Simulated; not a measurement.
Entries from a set of simulations; values are calculated unless marked as measured.

```xyz
8
Lattice="5.688 0.000 0.000 -2.844 4.926 0.000 0.000 0.000 5.321" Properties=species:S:1:pos:R:3 pbc="T T T" subject="BeCd3, from a guessed structure to a relaxed one" method="DFT, r2SCAN, plane-wave PAW, files of the set soft_1, scalar-relativistic, no spin, cell and ions relaxed at zero pressure; PAW set soft_1" program="unnamed code" settings="cutoff 500 eV, 5×5×6 k-mesh, Fermi-Dirac occupations, smearing width 0.05 eV, PAW set soft 1" cost="1 run, 23 s in all on 4 threads of AMD EPYC 9B45 (Zen 5), shared host (the runs of this entry)" space_group_relaxed="P6_3/mmc" conventional_cell="a = 5.688, b = 5.688, c = 5.321 Å; α = 90.0°, β = 90.0°, γ = 120.0°" volume_per_atom="18.64 Å³ (guess 20.08)"
Cd    0.000    1.659    1.330
Cd   -1.407    4.096    1.330
Cd    1.407    4.096    1.330
Cd    2.844    3.267    3.991
Cd    4.251    0.830    3.991
Cd    1.437    0.830    3.991
Be    0.000    3.284    3.991
Be    2.844    1.642    1.330
```

```xyz
4
Lattice="0.000 3.344 3.344 3.344 0.000 3.344 3.344 3.344 0.000" Properties=species:S:1:pos:R:3 pbc="T T T" subject="BeCd3: relaxing a made-up structure" method="DFT, r2SCAN, plane-wave PAW, files of the set soft_1, scalar-relativistic, no spin, cell and ions relaxed at zero pressure; PAW set soft_1" program="unnamed code" settings="cutoff 500 eV, 7×7×7 k-mesh, Fermi-Dirac occupations, smearing width 0.05 eV, PAW set soft 1" cost="1 run, 4 s in all on 4 threads of AMD EPYC 9B45 (Zen 5), shared host (the runs of this entry)" space_group_relaxed="Fm-3m" conventional_cell="a = 6.688, b = 6.688, c = 6.688 Å; α = 90.0°, β = 90.0°, γ = 90.0°" volume_per_atom="18.70 Å³ (guess 20.49)"
Cd    3.344    3.344    3.344
Cd    5.016    5.016    5.016
Cd    1.672    1.672    1.672
Be    0.000    0.000    0.000
```

[Logs are printed without paths, hosts, clocks, repeated set-up lines and the standing remarks that a program may print on its own settings, such as how far it seeks lower states.]

[Hosts, paths, dates, database ids (printed as entryN), source tags and the programs' standing remarks are cut or masked in the printed files.]
